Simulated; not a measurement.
# Li2O (111) on Zr(0001): work function and capacitance, part 5 of 6

How does Li2O (111) on Zr(0001) act as a gate dielectric or work-function layer?

Plane-wave DFT, LDA, built-in PAW.

So far, work function, upper face (eV): step 2 (the bare metal) 4.31; step 3 (7 atoms, units 1) 2.36; step 8 (10 atoms, units 2) 1.87.

**12. Field on, atoms free, 10 atoms, units 2, field -0.1 V/Å**

The opposite sign, again from the field-free geometry; the difference of the two cancels what relaxes without a field.

Input file input.yaml:

```yaml
crystal:
  lattice:
    - [3.2668333279, -2.9e-09, 0.0]
    - [-1.6334166614, 2.8291606533, 0.0]
    - [0.0, 0.0, 32.194626798]
  atoms:
    - { symbol: Zr, position: [0.3333333333, 0.6666666667, 0.279549754] }
    - { symbol: Zr, position: [0.0, 0.0, 0.3587388422] }
    - { symbol: Zr, position: [0.3333333333, 0.6666666667, 0.4363423425] }
    - { symbol: Zr, position: [0.0, 0.0, 0.5127912584] }
    - { symbol: Li, position: [0.3333333333, 0.6666666667, 0.5758100765] }
    - { symbol: O, position: [1.0, 0.0, 0.5897074457] }
    - { symbol: Li, position: [0.6666666667, 0.3333333333, 0.6091224455] }
    - { symbol: Li, position: [1.0, 0.0, 0.6500496163] }
    - { symbol: O, position: [0.6666666667, 0.3333333333, 0.6689036828] }
    - { symbol: Li, position: [0.3333333333, 0.6666666667, 0.6887345243] }
kpoints:
  mp_grid: { grid: [12, 12, 1] }
hamiltonian:
  xc: lda
scf:
  occupations: { method: fermi_dirac, width: 0.1 }
  convergence: { dr2_threshold: 1.0e-10 }
efield:
  axis: 3
  dipole_correction: true
  ramp_position: 0.97
  ramp_width: 0.06
  amplitude: -0.1
relax:
  f_tol: 0.001
  max_steps: 60
  constraints: [{ sites: [0, 1] }]
output:
  write_potential: true
  write_density: true
  volumetric_format: npy
```

Started as:

```sh
$ dft run input.yaml --threads 4 --pin off --max-ram 8192MiB --backend cpu --events-out ev --progress --plain --runs-dir out
```

Numbers of over 12 decimals in the logs are rounded to 6 here.

The log of the run:

```text
[...]
Crystal: 10 atoms, lattice volume = 297.555 Å³
Basis set: ecut = 420 eV, 5915 PW (Γ)
Bands: 46, of which v1, the nominal top of the filled ones, is band 36 counted from 1 (35 counted from 0)
Symmetry: 6 space group operations
[...]
k-points: 19 of 144 (time reversal used)
[...]
- { symbol: Zr, position: [-8.881784196952785e-17, 1.33226762941771e-17, 0.512817] }
    - { symbol: Li, position: [0.333333, 0.666667, 0.575762] }
    - { symbol: O, position: [1.000000, 1.3322676411307164e-17, 0.589527] }
    - { symbol: Li, position: [0.666667, 0.333333, 0.609068] }
    - { symbol: Li, position: [1.000000, 1.3322676411307164e-17, 0.649986] }
    - { symbol: O, position: [0.666667, 0.333333, 0.668714] }
    - { symbol: Li, position: [0.333333, 0.666667, 0.688719] }
[key lines of the parts left out:]
SCF converged after 10 iterations
Free energy (F): -18231.126663 eV
Fermi energy:    3.747814 eV
Dipole field:    D = 0.015858 V/Å  (p = 0.026078 e·Å, saw-weighted, corrected)
```

It took 46 s on 4 threads of Arm Neoverse V1, shared host; peak memory 0.72 GiB.

Relaxation path:

```csv
step,energy less that of the first step (eV),largest force component (eV/Å)
1,0.0000,0.0204
2,0.0000,0.0155
3,-0.0001,0.0062
4,-0.0001,0.0048
5,-0.0001,0.0009
```

Relaxation step 4 was tried and not accepted.

The run keeps the 6 symmetry operations that it works with, so distortions that break them were not tested.

Final coordinates:

```cif
data_structure
_symmetry_space_group_name_H-M 'P 1'
_symmetry_Int_Tables_number 1
_cell_length_a 3.2668
_cell_length_b 3.2668
_cell_length_c 32.1946
_cell_angle_alpha 90.000
_cell_angle_beta 90.000
_cell_angle_gamma 120.000
_cell_volume 297.56
loop_
_atom_site_label
_atom_site_type_symbol
_atom_site_fract_x
_atom_site_fract_y
_atom_site_fract_z
_atom_site_occupancy
Zr1 Zr 0.33333 0.66667 0.27955 1
Zr2 Zr 0.00000 0.00000 0.35874 1
Zr3 Zr 0.33333 0.66667 0.43633 1
Zr4 Zr 0.00000 0.00000 0.51282 1
Li5 Li 0.33333 0.66667 0.57576 1
O6 O 0.00000 0.00000 0.58953 1
Li7 Li 0.66667 0.33333 0.60907 1
Li8 Li 0.00000 0.00000 0.64999 1
O9 O 0.66667 0.33333 0.66871 1
Li10 Li 0.33333 0.66667 0.68872 1
```

The relaxation took 5 steps and lowered the energy by 8.6e-5 eV; the largest force on the free atoms ends at 8.7e-4 eV/Å.

The dipole is 0.0261 e·Å.

**13. Film on the metal, relaxed, 13 atoms, units 3**

System of this step: 3 units of Li2O (111) on Zr(0001). The cell holds 13 atoms: 4 Zr, 6 Li and 3 O. Its edges and angles: a = 3.267 Å, b = 3.267 Å, c = 34.862 Å, α = 90.0°, β = 90.0°, γ = 120.0°. Regions: metal, 4 atoms (4 Zr); film, 9 atoms (6 Li and 3 O). Vacuum lies along c.

The next thickness, treated alike, to see whether the work function has settled and what the added layers screen.

Input file input.yaml:

```yaml
crystal:
  lattice:
    - [3.26683333, 0.0, 0.0]
    - [-1.63341666, 2.82916065, 0.0]
    - [0.0, 0.0, 34.8619850417]
  atoms:
    - { symbol: Zr, position: [0.33333333, 0.66666667, 0.2581608589] }
    - { symbol: Zr, position: [0.0, 0.0, 0.3312910361] }
    - { symbol: Zr, position: [0.33333333, 0.66666667, 0.4044212133] }
    - { symbol: Zr, position: [0.0, 0.0, 0.4775513905] }
    - { symbol: Li, position: [0.3333333333, 0.6666666667, 0.5505592814] }
    - { symbol: O, position: [0.9999999933, 6.7e-09, 0.5696872674] }
    - { symbol: Li, position: [0.6666666633, 0.3333333367, 0.5888152533] }
    - { symbol: Li, position: [0.9999999933, 6.7e-09, 0.6270712253] }
    - { symbol: O, position: [0.6666666633, 0.3333333367, 0.6461992113] }
    - { symbol: Li, position: [0.3333333333, 0.6666666667, 0.6653271972] }
    - { symbol: Li, position: [0.6666666633, 0.3333333367, 0.7035831692] }
    - { symbol: O, position: [0.3333333333, 0.6666666667, 0.7227111552] }
    - { symbol: Li, position: [0.9999999933, 6.7e-09, 0.7418391411] }
kpoints:
  mp_grid: { grid: [12, 12, 1] }
hamiltonian:
  xc: lda
scf:
  occupations: { method: fermi_dirac, width: 0.1 }
  convergence: { dr2_threshold: 1.0e-09 }
efield:
  axis: 3
  dipole_correction: true
  ramp_position: 0.97
  ramp_width: 0.06
relax:
  f_tol: 0.005
  max_steps: 90
  constraints: [{ sites: [0, 1] }]
output:
  write_potential: true
  write_density: true
  volumetric_format: npy
```

The log of the run:

```text
[...]
Crystal: 13 atoms, lattice volume = 322.208 Å³
Basis set: ecut = 420 eV, 6429 PW (Γ)
Bands: 55, of which v1, the nominal top of the filled ones, is band 42 counted from 1 (41 counted from 0)
Symmetry: 6 space group operations
[...]
k-points: 19 of 144 (time reversal used)
[...]
- { symbol: Li, position: [0.666667, 0.333333, 0.562752] }
    - { symbol: Li, position: [1.0, -7.594135720359218e-17, 0.600514] }
    - { symbol: O, position: [0.666667, 0.333333, 0.617955] }
    - { symbol: Li, position: [0.333333, 0.666667, 0.636678] }
    - { symbol: Li, position: [0.666667, 0.333333, 0.673624] }
    - { symbol: O, position: [0.333333, 0.666667, 0.691630] }
    - { symbol: Li, position: [1.0, -7.459712356772027e-17, 0.709387] }
[key lines of the parts left out:]
SCF converged after 9 iterations
Free energy (F): -19193.030293 eV
Fermi energy:    3.967550 eV
Dipole field:    D = 0.076991 V/Å  (p = 0.137094 e·Å, saw-weighted, corrected)
Work function:   Φ+ = 1.6821 eV   Φ− = 4.3663 eV
```

It took 2.4 min on 4 threads; peak memory 0.84 GiB; 9.3 min of CPU time.

The steps of the relaxation:

```csv
step,energy less that of the first step (eV),largest force component (eV/Å)
1,0.0000,0.4269
2,-0.0776,0.2891
3,-0.1376,0.1235
4,-0.1963,0.0933
5,-0.2458,0.0943
6,-0.2779,0.0748
7,-0.2900,0.1156
8,-0.2907,0.0594
9,-0.2910,0.0337
10,-0.2913,0.0050
11,-0.2913,0.0016
```

The run keeps the 6 symmetry operations that it works with, so distortions that break them were not tested.

The atoms that moved most (Å):

```csv
atom,dx,dy,dz,length
Li13,0.000,0.000,-1.131,1.131
O12,0.000,0.000,-1.084,1.084
Li11,0.000,0.000,-1.044,1.044
Li10,0.000,0.000,-0.999,0.999
O9,0.000,0.000,-0.985,0.985
Li8,0.000,0.000,-0.926,0.926
Li7,0.000,0.000,-0.909,0.909
O6,0.000,0.000,-0.857,0.857
```

Running mean over 2.549 and then 2.667 Å of the planar mean; the ramp of the sawtooth is left out. The electron's electrostatic potential energy less the Fermi level by z:

```csv
z (Å),electron's electrostatic potential energy less the Fermi level (eV)
4,4.36
5,4.28
6,3.65
7,0.788
8,-3.62
9,-7.10
10,-7.99
11,-7.99
12,-8.13
13,-8.18
14,-8.26
15,-8.31
16,-8.31
17,-7.52
18,-6.29
19,-5.34
20,-5.08
21,-5.00
22,-4.84
23,-4.77
24,-4.23
25,-2.55
26,-0.382
27,1.13
28,1.55
29,1.64
30,1.67
31,1.68
```

The relaxation took 11 steps and lowered the energy by 0.29 eV; the largest force on the free atoms ends at 0.0016 eV/Å.

By hand: a sheet of dipoles makes a step −p/(ε₀A) in the electron's potential. With e/ε₀ = 180.95 V·Å, p = 0.1371 e·Å and A = 9.24 Å², that is −180.95 × (0.1371) / 9.24 = -2.684 eV, and the two vacuum levels of the run differ by -2.684 eV.

The work function is now 1.68 eV, -2.63 eV from the bare metal.

**14. Single point, 13 atoms, units 3, field 0.1 V/Å**

Input file input.yaml:

```yaml
crystal:
  lattice:
    - [3.2668333279, -2.9e-09, 0.0]
    - [-1.6334166614, 2.8291606533, 0.0]
    - [0.0, 0.0, 34.8619850417]
  atoms:
    - { symbol: Zr, position: [0.3333333333, 0.6666666667, 0.2581608589] }
    - { symbol: Zr, position: [0.0, 0.0, 0.3312910361] }
    - { symbol: Zr, position: [0.3333333333, 0.6666666667, 0.4030017485] }
    - { symbol: Zr, position: [0.0, 0.0, 0.4734998658] }
    - { symbol: Li, position: [0.3333333333, 0.6666666667, 0.5318628524] }
    - { symbol: O, position: [1.0, 0.0, 0.5451169951] }
    - { symbol: Li, position: [0.6666666667, 0.3333333333, 0.5627520755] }
    - { symbol: Li, position: [1.0, 0.0, 0.6005143249] }
    - { symbol: O, position: [0.6666666667, 0.3333333333, 0.617954692] }
    - { symbol: Li, position: [0.3333333333, 0.6666666667, 0.6366777953] }
    - { symbol: Li, position: [0.6666666667, 0.3333333333, 0.6736244841] }
    - { symbol: O, position: [0.3333333333, 0.6666666667, 0.6916298783] }
    - { symbol: Li, position: [1.0, 0.0, 0.7093867334] }
kpoints:
  mp_grid: { grid: [12, 12, 1] }
hamiltonian:
  xc: lda
scf:
  occupations: { method: fermi_dirac, width: 0.1 }
  convergence: { dr2_threshold: 1.0e-10 }
efield:
  axis: 3
  dipole_correction: true
  ramp_position: 0.97
  ramp_width: 0.06
  amplitude: 0.1
output:
  write_potential: true
  write_density: true
  volumetric_format: npy
```

The log of the run:

```text
[...]
Crystal: 13 atoms, lattice volume = 322.208 Å³
Basis set: ecut = 420 eV, 6429 PW (Γ)
Bands: 55, of which v1, the nominal top of the filled ones, is band 42 counted from 1 (41 counted from 0)
Symmetry: 6 space group operations
[...]
k-points: 19 of 144 (time reversal used)
[...]
k-point 0: bands = [... 38 lower, 3.9353, 4.0717, 4.5839, 4.6827, 4.6827, 4.7233, 4.7233, 4.9256, ... 9 higher]
  k-point 1: bands = [... 38 lower, 3.8766, 4.1881, 4.2646, 4.4600, 4.5225, 4.6152, 4.8121, 4.8681, ... 9 higher]
  k-point 2: bands = [... 38 lower, 3.5424, 3.7355, 3.9072, 4.1618, 4.3321, 4.5292, 4.6482, 5.0278, ... 9 higher]
  k-point 18: bands = [... 38 lower, 2.8829, 3.2351, 3.4091, 3.7434, 4.0688, 4.1073, 4.1542, 4.2639, ... 9 higher]
[key lines of the parts left out:]
SCF converged after 29 iterations
Free energy (F): -19193.049560 eV
Fermi energy:    3.977327 eV
Dipole field:    D = 0.139218 V/Å  (p = 0.247896 e·Å, saw-weighted, corrected)
```

Wall time 34 s (4 threads); peak memory 0.91 GiB; 2.2 min of CPU time.

The dipole is 0.248 e·Å.

**15. Atoms held, 13 atoms, units 3, field -0.1 V/Å**

input.yaml, as its differences from that of step 14:

```diff
@@ -31,3 +31,3 @@
   ramp_width: 0.06
-  amplitude: 0.1
+  amplitude: -0.1
 output:
```

The log of the run:

```text
[...]
Crystal: 13 atoms, lattice volume = 322.208 Å³
Basis set: ecut = 420 eV, 6429 PW (Γ)
Bands: 55, of which v1, the nominal top of the filled ones, is band 42 counted from 1 (41 counted from 0)
Symmetry: 6 space group operations
[...]
k-points: 19 of 144 (time reversal used)
[...]
k-point 0: bands = [... 38 lower, 3.9372, 3.9594, 4.5563, 4.6515, 4.6515, 4.6931, 4.6931, 4.9021, ... 9 higher]
  k-point 1: bands = [... 38 lower, 3.8695, 4.0771, 4.2347, 4.4315, 4.5018, 4.5835, 4.7809, 4.8378, ... 9 higher]
  k-point 2: bands = [... 38 lower, 3.5171, 3.7066, 3.8780, 4.1383, 4.3058, 4.4250, 4.6205, 4.9974, ... 9 higher]
  k-point 18: bands = [... 38 lower, 2.8525, 3.2048, 3.3791, 3.7135, 4.0367, 4.0761, 4.1234, 4.2339, ... 9 higher]
[key lines of the parts left out:]
SCF converged after 34 iterations
Free energy (F): -19193.022221 eV
Fermi energy:    3.947075 eV
Dipole field:    D = 0.013385 V/Å  (p = 0.023835 e·Å, saw-weighted, corrected)
```

It took 37 s on 4 threads; peak memory 0.91 GiB.

The dipole is 0.0238 e·Å.

**16. Relaxing in the field, 13 atoms, units 3, field 0.1 V/Å**

The same pair of relaxations in the field for this thickness.

input.yaml, as its differences from that of step 15:

```diff
@@ -31,3 +31,7 @@
   ramp_width: 0.06
-  amplitude: -0.1
+  amplitude: 0.1
+relax:
+  f_tol: 0.001
+  max_steps: 60
+  constraints: [{ sites: [0, 1] }]
 output:
```

The log of the run:

```text
[...]
Crystal: 13 atoms, lattice volume = 322.208 Å³
Basis set: ecut = 420 eV, 6429 PW (Γ)
Bands: 55, of which v1, the nominal top of the filled ones, is band 42 counted from 1 (41 counted from 0)
Symmetry: 6 space group operations
[...]
k-points: 19 of 144 (time reversal used)
[...]
- { symbol: Li, position: [0.666667, 0.333333, 0.562816] }
    - { symbol: Li, position: [1.000000, -2.311706996125589e-17, 0.600579] }
    - { symbol: O, position: [0.666667, 0.333333, 0.618098] }
    - { symbol: Li, position: [0.333333, 0.666667, 0.636746] }
    - { symbol: Li, position: [0.666667, 0.333333, 0.673684] }
    - { symbol: O, position: [0.333333, 0.666667, 0.691773] }
    - { symbol: Li, position: [1.000000, -2.3103041184862143e-17, 0.709390] }
[key lines of the parts left out:]
SCF converged after 7 iterations
Free energy (F): -19193.049638 eV
Fermi energy:    3.981431 eV
Dipole field:    D = 0.140029 V/Å  (p = 0.249340 e·Å, saw-weighted, corrected)
```

Elapsed: 66 s, on 4 threads; peak memory 0.83 GiB.

The relaxation took 5 steps and lowered the energy by 7.8e-5 eV; the largest force on the free atoms ends at 4.9e-4 eV/Å.

The dipole is 0.249 e·Å.

[end of part 5 of 6]

[Logs are printed without paths, hosts, clocks, repeated set-up lines and the standing remarks that a program may print on its own settings, such as how far it seeks lower states.]

[Hosts, paths, dates, database ids (printed as entryN), source tags and the programs' standing remarks are cut or masked in the printed files.]

[Maps of the electrostatic potential energy from the program leave out the sawtooth potential of an applied field or a dipole correction, so their vacuum need not be flat; planar profiles and work functions include it.]
